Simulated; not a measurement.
# BaS (001) on Al(100): work function and capacitance, part 5 of 6

Wanted: Δφ, ε and EOT of BaS (001) on Al(100).

Plane-wave DFT, PBE-D3(BJ), built-in PAW.

So far, work function, upper face (eV): step 2 (the bare metal) 4.35; step 3 (24 atoms, units 1) 3.13; step 7 (28 atoms, units 2) 2.85; step 10 (32 atoms, units 3) 2.90.

### Step 12. Atoms held, 32 atoms, units 3, field -0.1 V/Å

Input file input.yaml:

```yaml
crystal:
  lattice:
    - [6.3899999975, 0.0, 0.0]
    - [0.0, 6.3899999975, 0.0]
    - [0.0, 0.0, 32.8483507862]
  atoms:
    - { symbol: Al, position: [0.1, 0.7, 0.2739863581] }
    - { symbol: Al, position: [0.3, 0.1, 0.2739863581] }
    - { symbol: Al, position: [0.5, 0.5, 0.2739863581] }
    - { symbol: Al, position: [0.7, 0.9, 0.2739863581] }
    - { symbol: Al, position: [0.9, 0.3, 0.2739863581] }
    - { symbol: Al, position: [0.0, 0.0, 0.3357383247] }
    - { symbol: Al, position: [0.2, 0.4, 0.3357383247] }
    - { symbol: Al, position: [0.4, 0.8, 0.3357383247] }
    - { symbol: Al, position: [0.6, 0.2, 0.3357383247] }
    - { symbol: Al, position: [0.8, 0.6, 0.3357383247] }
    - { symbol: Al, position: [0.0967058276, 0.701063045, 0.3964770161] }
    - { symbol: Al, position: [0.298936955, 0.0967058276, 0.3964770161] }
    - { symbol: Al, position: [0.5, 0.5, 0.3968922821] }
    - { symbol: Al, position: [0.701063045, 0.9032941724, 0.3964770161] }
    - { symbol: Al, position: [0.9032941724, 0.298936955, 0.3964770161] }
    - { symbol: Al, position: [0.0, 0.0, 0.4823174256] }
    - { symbol: Al, position: [0.2000726338, 0.3798313127, 0.4569406474] }
    - { symbol: Al, position: [0.3798313127, 0.7999273662, 0.4569406474] }
    - { symbol: Al, position: [0.6201686873, 0.2000726338, 0.4569406474] }
    - { symbol: Al, position: [0.7999273662, 0.6201686873, 0.4569406474] }
    - { symbol: Ba, position: [0.0, 0.5, 0.5554032677] }
    - { symbol: Ba, position: [0.5, 0.0, 0.5554032677] }
    - { symbol: S, position: [0.0, 0.0, 0.5550221704] }
    - { symbol: S, position: [0.5, 0.5, 0.559659392] }
    - { symbol: Ba, position: [0.0, 0.0, 0.6529164334] }
    - { symbol: Ba, position: [0.5, 0.5, 0.6528989289] }
    - { symbol: S, position: [0.0, 0.5, 0.6527089077] }
    - { symbol: S, position: [0.5, 0.0, 0.6527089077] }
    - { symbol: Ba, position: [0.0, 0.5, 0.7476714939] }
    - { symbol: Ba, position: [0.5, 0.0, 0.7476714939] }
    - { symbol: S, position: [0.0, 0.0, 0.7468960814] }
    - { symbol: S, position: [0.5, 0.5, 0.7491511328] }
kpoints:
  mp_grid: { grid: [6, 6, 1] }
hamiltonian:
  xc: pbe
  dispersion: d3bj
scf:
  occupations: { method: fermi_dirac, width: 0.1 }
  convergence: { dr2_threshold: 1.0e-10 }
efield:
  axis: 3
  dipole_correction: true
  ramp_position: 0.97
  ramp_width: 0.06
  amplitude: -0.1
output:
  write_potential: true
  write_density: true
  volumetric_format: npy
```

Launch:

```bash
> dft run input.yaml --threads 4 --pin off --max-ram 12288MiB --backend cpu --events-out ev --progress --plain --runs-dir out
```

Numbers of over 12 decimals in the logs are rounded to 6 here.

Output:

```text
[...]
Crystal: 32 atoms, lattice volume = 1341.267 Å³
Basis set: ecut = 420 eV, 26201 PW (Γ)
Bands: 110, of which v1, the nominal top of the filled ones, is band 78 counted from 1 (77 counted from 0)
Symmetry: 4 space group operations
[...]
k-points: 11 of 36
[...]
k-point 0: bands = [... 74 lower, 1.3593, 1.4772, 1.8029, 2.2391, 2.2391, 2.2906, 2.5467, 3.1722, ... 28 higher]
  k-point 1: bands = [... 74 lower, 1.4144, 1.5502, 1.5912, 1.9069, 2.4602, 2.9336, 3.1750, 3.3338, ... 28 higher]
  k-point 2: bands = [... 74 lower, 1.6973, 1.8757, 2.2395, 2.3622, 2.4142, 2.7804, 2.9249, 3.1227, ... 28 higher]
  k-point 10: bands = [... 74 lower, 1.8542, 1.8913, 2.0208, 2.0208, 2.1126, 2.1126, 2.4616, 2.5211, ... 28 higher]
[key lines of the parts left out:]
SCF converged after 18 iterations
Free energy (F): -51888.006977 eV
Fermi energy:    2.430369 eV
Dipole field:    D = -0.008701 V/Å  (p = -0.064491 e·Å, saw-weighted, corrected)
```

It took 2.7 min on 4 threads of Arm Neoverse V1, shared host; peak memory 3.9 GiB; 11 min of CPU time.

The dipole is -0.0645 e·Å.

### Step 13. Film on the metal, relaxed, 40 atoms, units 5

System of this step: 5 units of BaS (001) on Al(100). The cell holds 40 atoms: 20 Al, 10 Ba and 10 S. Its edges and angles: a = 6.390 Å, b = 6.390 Å, c = 39.238 Å, α = 90.0°, β = 90.0°, γ = 90.0°. Regions: metal, 20 atoms (20 Al); film, 20 atoms (10 Ba and 10 S). Vacuum lies along c.

The next thickness, treated alike, to see whether the work function has settled and what the added layers screen.

Input file input.yaml:

```yaml
crystal:
  lattice:
    - [6.3899999975, 0.0, 0.0]
    - [0.0, 6.3899999975, 0.0]
    - [0.0, 0.0, 39.2383507862]
  atoms:
    - { symbol: Al, position: [0.1, 0.7, 0.2293674382] }
    - { symbol: Al, position: [0.3, 0.1, 0.2293674382] }
    - { symbol: Al, position: [0.5, 0.5, 0.2293674382] }
    - { symbol: Al, position: [0.7, 0.9, 0.2293674382] }
    - { symbol: Al, position: [0.9, 0.3, 0.2293674382] }
    - { symbol: Al, position: [0.0, 0.0, 0.2810630427] }
    - { symbol: Al, position: [0.2, 0.4, 0.2810630427] }
    - { symbol: Al, position: [0.4, 0.8, 0.2810630427] }
    - { symbol: Al, position: [0.6, 0.2, 0.2810630427] }
    - { symbol: Al, position: [0.8, 0.6, 0.2810630427] }
    - { symbol: Al, position: [0.1, 0.7, 0.3327586472] }
    - { symbol: Al, position: [0.3, 0.1, 0.3327586472] }
    - { symbol: Al, position: [0.5, 0.5, 0.3327586472] }
    - { symbol: Al, position: [0.7, 0.9, 0.3327586472] }
    - { symbol: Al, position: [0.9, 0.3, 0.3327586472] }
    - { symbol: Al, position: [0.0, 0.0, 0.3844542516] }
    - { symbol: Al, position: [0.2, 0.4, 0.3844542516] }
    - { symbol: Al, position: [0.4, 0.8, 0.3844542516] }
    - { symbol: Al, position: [0.6, 0.2, 0.3844542516] }
    - { symbol: Al, position: [0.8, 0.6, 0.3844542516] }
    - { symbol: Ba, position: [0.0, 0.5, 0.4449307995] }
    - { symbol: Ba, position: [0.5, 0.0, 0.4449307995] }
    - { symbol: S, position: [0.0, 0.0, 0.4449307995] }
    - { symbol: S, position: [0.5, 0.5, 0.4449307995] }
    - { symbol: Ba, position: [0.0, 0.0, 0.5263562401] }
    - { symbol: Ba, position: [0.5, 0.5, 0.5263562401] }
    - { symbol: S, position: [0.0, 0.5, 0.5263562401] }
    - { symbol: S, position: [0.5, 0.0, 0.5263562401] }
    - { symbol: Ba, position: [0.0, 0.5, 0.6077816806] }
    - { symbol: Ba, position: [0.5, 0.0, 0.6077816806] }
    - { symbol: S, position: [0.0, 0.0, 0.6077816806] }
    - { symbol: S, position: [0.5, 0.5, 0.6077816806] }
    - { symbol: Ba, position: [0.0, 0.0, 0.6892071212] }
    - { symbol: Ba, position: [0.5, 0.5, 0.6892071212] }
    - { symbol: S, position: [0.0, 0.5, 0.6892071212] }
    - { symbol: S, position: [0.5, 0.0, 0.6892071212] }
    - { symbol: Ba, position: [0.0, 0.5, 0.7706325618] }
    - { symbol: Ba, position: [0.5, 0.0, 0.7706325618] }
    - { symbol: S, position: [0.0, 0.0, 0.7706325618] }
    - { symbol: S, position: [0.5, 0.5, 0.7706325618] }
kpoints:
  mp_grid: { grid: [6, 6, 1] }
hamiltonian:
  xc: pbe
  dispersion: d3bj
scf:
  occupations: { method: fermi_dirac, width: 0.1 }
  convergence: { dr2_threshold: 1.0e-09 }
efield:
  axis: 3
  dipole_correction: true
  ramp_position: 0.97
  ramp_width: 0.06
relax:
  f_tol: 0.01
  max_steps: 90
  constraints: [{ sites: [0, 1, 2, 3, 4, 5, 6, 7, 8, 9] }]
output:
  write_potential: true
  write_density: true
  volumetric_format: npy
```

Output:

```text
[...]
Crystal: 40 atoms, lattice volume = 1602.184 Å³
Basis set: ecut = 420 eV, 31279 PW (Γ), exchange–correlation on 90×90×540 points (8 copies of the dense FFT grid, shifted against one another)
Bands: 150, of which v1, the nominal top of the filled ones, is band 110 counted from 1 (109 counted from 0)
Symmetry: 4 space group operations
[...]
- { symbol: S, position: [0.5, 0.5, 0.627771] }
    - { symbol: Ba, position: [0, 0, 0.708121] }
    - { symbol: Ba, position: [0.5, 0.5, 0.708399] }
    - { symbol: S, position: [0, 0.5, 0.708544] }
    - { symbol: S, position: [0.5, 0, 0.708544] }
    - { symbol: Ba, position: [0, 0.5, 0.787862] }
    - { symbol: Ba, position: [0.5, 0, 0.787862] }
    - { symbol: S, position: [0, 0, 0.787674] }
    - { symbol: S, position: [0.5, 0.5, 0.788154] }
[key lines of the parts left out:]
SCF converged after 9 iterations
Free energy (F): -79313.687680 eV
Fermi energy:    3.196557 eV
Dipole field:    D = 0.037500 V/Å  (p = 0.332030 e·Å, saw-weighted, corrected)
Work function:   Φ+ = 2.8834 eV   Φ− = 4.3548 eV
```

Wall time 25 min (4 threads); peak memory 5.4 GiB.

The steps of the relaxation:

| step | energy less that of the first step (eV) | largest force component (eV/Å) |
| --- | --- | --- |
| 1 | 0.0000 | 3.9226 |
| 2 | -1.7556 | 0.9114 |
| 3 | -2.4678 | 0.3059 |
| 4 | -2.6650 | 0.1399 |
| 5 | -2.7785 | 0.2453 |
| 6 | -2.8913 | 0.3105 |
| 7 | -2.9502 | 0.0992 |
| 8 | -2.9621 | 0.0304 |
| 9 | -2.9629 | 0.0107 |
| 10 | -2.9630 | 0.0182 |
| 11 | -2.9631 | 0.0027 |

The run keeps the 4 symmetry operations that it works with, so distortions that break them were not tested.

The atoms that moved most (Å):

| atom | dx | dy | dz | length |
| --- | --- | --- | --- | --- |
| S24 | 0.000 | 0.000 | 0.927 | 0.927 |
| Ba25 | 0.000 | 0.000 | 0.797 | 0.797 |
| Ba21 | 0.000 | 0.000 | 0.786 | 0.786 |
| Ba22 | 0.000 | 0.000 | 0.786 | 0.786 |
| S23 | 0.000 | 0.000 | 0.784 | 0.784 |
| S32 | 0.000 | 0.000 | 0.784 | 0.784 |
| Ba26 | 0.000 | 0.000 | 0.784 | 0.784 |
| Al16 | 0.000 | 0.000 | 0.770 | 0.770 |

Running mean over 2.028 and then 3.195 Å of the planar mean; the ramp of the sawtooth is left out. Table of electron's electrostatic potential energy less the Fermi level by z:

z (Å), electron's electrostatic potential energy less the Fermi level (eV) and a bar from the least value:
```
        4       4.35 ##############################
        5       4.32 ##############################
        6       3.93 #############################
        7       2.28 #######################
        8      -0.35 ##############
        9      -2.90 ######
       10      -4.34 #
       11      -4.62 
       12      -4.62 
       13      -4.45 #
       14      -4.09 ##
       15      -3.11 #####
       16      -2.45 #######
       17      -3.09 #####
       18      -3.57 ####
       19      -3.57 ###
       20      -3.57 ####
       21      -3.52 ####
       22      -3.53 ####
       23      -3.58 ###
       24      -3.57 ####
       25      -3.55 ####
       26      -3.55 ####
       27      -3.52 ####
       28      -3.53 ####
       29      -3.62 ###
       30      -3.58 ###
       31      -3.25 #####
       32      -1.70 ##########
       33       0.99 ###################
       34       2.61 ########################
       35       2.86 #########################
```

The relaxation took 11 steps and lowered the energy by 3.0 eV; the largest force on the free atoms ends at 0.0027 eV/Å.

By hand: a sheet of dipoles makes a step −p/(ε₀A) in the electron's potential. With e/ε₀ = 180.95 V·Å, p = 0.3320 e·Å and A = 40.83 Å², that is −180.95 × (0.3320) / 40.83 = -1.471 eV, and the two vacuum levels of the run differ by -1.471 eV.

The work function is now 2.88 eV, -1.47 eV from the bare metal.

### Step 14. Single point, 40 atoms, units 5, field 0.1 V/Å

Input file input.yaml:

```yaml
crystal:
  lattice:
    - [6.3899999975, 0.0, 0.0]
    - [0.0, 6.3899999975, 0.0]
    - [0.0, 0.0, 39.2383507862]
  atoms:
    - { symbol: Al, position: [0.1, 0.7, 0.2293674382] }
    - { symbol: Al, position: [0.3, 0.1, 0.2293674382] }
    - { symbol: Al, position: [0.5, 0.5, 0.2293674382] }
    - { symbol: Al, position: [0.7, 0.9, 0.2293674382] }
    - { symbol: Al, position: [0.9, 0.3, 0.2293674382] }
    - { symbol: Al, position: [0.0, 0.0, 0.2810630427] }
    - { symbol: Al, position: [0.2, 0.4, 0.2810630427] }
    - { symbol: Al, position: [0.4, 0.8, 0.2810630427] }
    - { symbol: Al, position: [0.6, 0.2, 0.2810630427] }
    - { symbol: Al, position: [0.8, 0.6, 0.2810630427] }
    - { symbol: Al, position: [0.0965385688, 0.7009914694, 0.3319127644] }
    - { symbol: Al, position: [0.2990085306, 0.0965385688, 0.3319127644] }
    - { symbol: Al, position: [0.5, 0.5, 0.3322517901] }
    - { symbol: Al, position: [0.7009914694, 0.9034614312, 0.3319127644] }
    - { symbol: Al, position: [0.9034614312, 0.2990085306, 0.3319127644] }
    - { symbol: Al, position: [0.0, 0.0, 0.4040853778] }
    - { symbol: Al, position: [0.2003400494, 0.3788419749, 0.3825771703] }
    - { symbol: Al, position: [0.3788419749, 0.7996599506, 0.3825771703] }
    - { symbol: Al, position: [0.6211580251, 0.2003400494, 0.3825771703] }
    - { symbol: Al, position: [0.7996599506, 0.6211580251, 0.3825771703] }
    - { symbol: Ba, position: [0.0, 0.5, 0.4649559877] }
    - { symbol: Ba, position: [0.5, 0.0, 0.4649559877] }
    - { symbol: S, position: [0.0, 0.0, 0.4649234947] }
    - { symbol: S, position: [0.5, 0.5, 0.4685527653] }
    - { symbol: Ba, position: [0.0, 0.0, 0.5466637873] }
    - { symbol: Ba, position: [0.5, 0.5, 0.5463279073] }
    - { symbol: S, position: [0.0, 0.5, 0.5459855247] }
    - { symbol: S, position: [0.5, 0.0, 0.5459855247] }
    - { symbol: Ba, position: [0.0, 0.5, 0.6271492814] }
    - { symbol: Ba, position: [0.5, 0.0, 0.6271492814] }
    - { symbol: S, position: [0.0, 0.0, 0.6265930863] }
    - { symbol: S, position: [0.5, 0.5, 0.6277713052] }
    - { symbol: Ba, position: [0.0, 0.0, 0.7081212962] }
    - { symbol: Ba, position: [0.5, 0.5, 0.7083988346] }
    - { symbol: S, position: [0.0, 0.5, 0.7085442384] }
    - { symbol: S, position: [0.5, 0.0, 0.7085442384] }
    - { symbol: Ba, position: [0.0, 0.5, 0.7878615012] }
    - { symbol: Ba, position: [0.5, 0.0, 0.7878615012] }
    - { symbol: S, position: [0.0, 0.0, 0.787674378] }
    - { symbol: S, position: [0.5, 0.5, 0.7881540629] }
kpoints:
  mp_grid: { grid: [6, 6, 1] }
hamiltonian:
  xc: pbe
  dispersion: d3bj
scf:
  occupations: { method: fermi_dirac, width: 0.1 }
  convergence: { dr2_threshold: 1.0e-10 }
efield:
  axis: 3
  dipole_correction: true
  ramp_position: 0.97
  ramp_width: 0.06
  amplitude: 0.1
output:
  write_potential: true
  write_density: true
  volumetric_format: npy
```

Output:

```text
[...]
Crystal: 40 atoms, lattice volume = 1602.184 Å³
Basis set: ecut = 420 eV, 31279 PW (Γ)
Bands: 150, of which v1, the nominal top of the filled ones, is band 110 counted from 1 (109 counted from 0)
Symmetry: 4 space group operations
[...]
k-points: 11 of 36
[...]
k-point 0: bands = [... 106 lower, 2.0377, 2.1586, 2.4695, 2.9091, 2.9091, 2.9629, 3.2229, 3.9146, ... 36 higher]
  k-point 1: bands = [... 106 lower, 2.0862, 2.2252, 2.2688, 2.5792, 3.1296, 3.6033, 3.8565, 4.0228, ... 36 higher]
  k-point 2: bands = [... 106 lower, 2.3683, 2.5467, 2.9060, 3.0347, 3.0859, 3.4506, 3.5988, 3.7909, ... 36 higher]
  k-point 10: bands = [... 106 lower, 2.5266, 2.5584, 2.6880, 2.6880, 2.7828, 2.7828, 3.1313, 3.1833, ... 36 higher]
[key lines of the parts left out:]
SCF converged after 19 iterations
Free energy (F): -79313.746371 eV
Fermi energy:    3.100510 eV
Dipole field:    D = 0.094562 V/Å  (p = 0.837271 e·Å, saw-weighted, corrected)
```

Wall time 5.3 min (4 threads); peak memory 5.7 GiB.

The dipole is 0.837 e·Å.

### Step 15. Single point, 40 atoms, units 5, field -0.1 V/Å

input.yaml: that of step 14 with these lines changed.

```diff
@@ -59,3 +59,3 @@
   ramp_width: 0.06
-  amplitude: 0.1
+  amplitude: -0.1
 output:
```

Output:

```text
[...]
Crystal: 40 atoms, lattice volume = 1602.184 Å³
Basis set: ecut = 420 eV, 31279 PW (Γ)
Bands: 150, of which v1, the nominal top of the filled ones, is band 110 counted from 1 (109 counted from 0)
Symmetry: 4 space group operations
[...]
k-points: 11 of 36
[...]
k-point 0: bands = [... 106 lower, 2.2143, 2.3467, 2.6555, 3.0979, 3.0979, 3.1521, 3.4145, 3.8679, ... 36 higher]
  k-point 1: bands = [... 106 lower, 2.2748, 2.4095, 2.4574, 2.7691, 3.3150, 3.7957, 4.0049, 4.1313, ... 36 higher]
  k-point 2: bands = [... 106 lower, 2.5524, 2.7395, 3.0956, 3.2254, 3.2761, 3.6374, 3.7889, 3.9832, ... 36 higher]
  k-point 10: bands = [... 106 lower, 2.7161, 2.7494, 2.8831, 2.8831, 2.9755, 2.9755, 3.3198, 3.3761, ... 36 higher]
[key lines of the parts left out:]
SCF converged after 22 iterations
Free energy (F): -79313.679999 eV
Fermi energy:    3.290433 eV
Dipole field:    D = -0.019670 V/Å  (p = -0.174160 e·Å, saw-weighted, corrected)
```

Wall time 6.1 min (4 threads); peak memory 5.8 GiB; 24 min of CPU time.

The dipole is -0.174 e·Å.

### Step 16. Work function against thickness

This step: plane-wave DFT, PBE-D3(BJ), built-in PAW; work function against the film's thickness.

The runs are now put side by side.

Table of work function, upper face by units of the film:

```csv
units of the film,"work function, upper face (eV)"
0.00,4.35
1.00,3.13
2.00,2.85
3.00,2.90
5.00,2.88
```

The dipole along the normal by units of the film:

| units of the film | dipole along the normal (e·Å) |
| --- | --- |
| 0.00 | 0.00141 |
| 1.00 | 0.274 |
| 2.00 | 0.340 |
| 3.00 | 0.327 |
| 5.00 | 0.332 |

(Part 5 of 6 ends here.)

[Logs are printed without paths, hosts, clocks, repeated set-up lines and the standing remarks that a program may print on its own settings, such as how far it seeks lower states.]

[Hosts, paths, dates, database ids (printed as entryN), source tags and the programs' standing remarks are cut or masked in the printed files.]

[Maps of the electrostatic potential energy from the program leave out the sawtooth potential of an applied field or a dipole correction, so their vacuum need not be flat; planar profiles and work functions include it.]
